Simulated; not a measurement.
Records of electronic-structure calculations.

A ladder of settings on liquid hydrogen fluoride at 273 K (116 atoms). The cell holds 116 atoms: 58 F and 58 H. Cell: a = 12.435 Å, b = 12.435 Å, c = 12.435 Å, α = 90.0°, β = 90.0°, γ = 90.0°. 58 hydrogen fluoride placed at random, at 1 g/cm^3; overlaps pushed apart, then 10 ps at 373 K with a harmonic two-site HF with charges of 0.5 e and a 12-6 site on F. Snapshot after 20 ps at 273 K and fixed volume. The density is a measured one. The calculation used Kohn-Sham DFT, PBE, PAW (set soft_2), plane waves (and 2 further levels or steps), with cutoff 420 eV, 1×1×1 k-mesh, Gaussian occupations, smearing width 0.05 eV, threads 4, repeats 1×1×1 in one of its runs. The free energy per atom is -412.2049 eV/atom. The pressure is 3.839 GPa. The r.m.s. force component is 0.7221 eV/Å, the spacing of highest filled and lowest empty level is 7.176 eV and the wall time of the 5 DFT runs is 6.1 min. It took 7 runs, 6.1 min in all on 4 threads of AMD EPYC 9R45, shared host (the runs of this entry). No finished run tests a higher cutoff or a denser k-mesh on its own, so convergence there is open. Of the numerical variants, support functions medium (2.3 %) and cutoff 200 eV (164 %) lie over 1 %. The change to functional RPBE moves the forces by 96 meV/Å r.m.s. (13 %). One k-point samples the zone, so gaps and level spacings can miss the band edges. The program's warnings: xc potential rough in thin density. At 116 atoms the run with support functions medium takes roughly 9.2 times the time of plane waves (whose run also made extra analyses, so the like-for-like ratio is larger), in 11 SCF cycles against 9. Filled and empty levels are parted by 7.18 eV (at Γ alone); a semilocal functional tends to put such gaps too low. In a disordered cell it changes from sample to sample and from frame to frame. The pressure of 3.8 GPa is that of one thermal frame, in which the classical model's bond lengths enter as well as the volume, without the kinetic term and with the strain of bonds inside molecules.

[Hosts, paths, dates, database ids (printed as entryN), source tags and the programs' standing remarks are cut or masked in the printed files.]
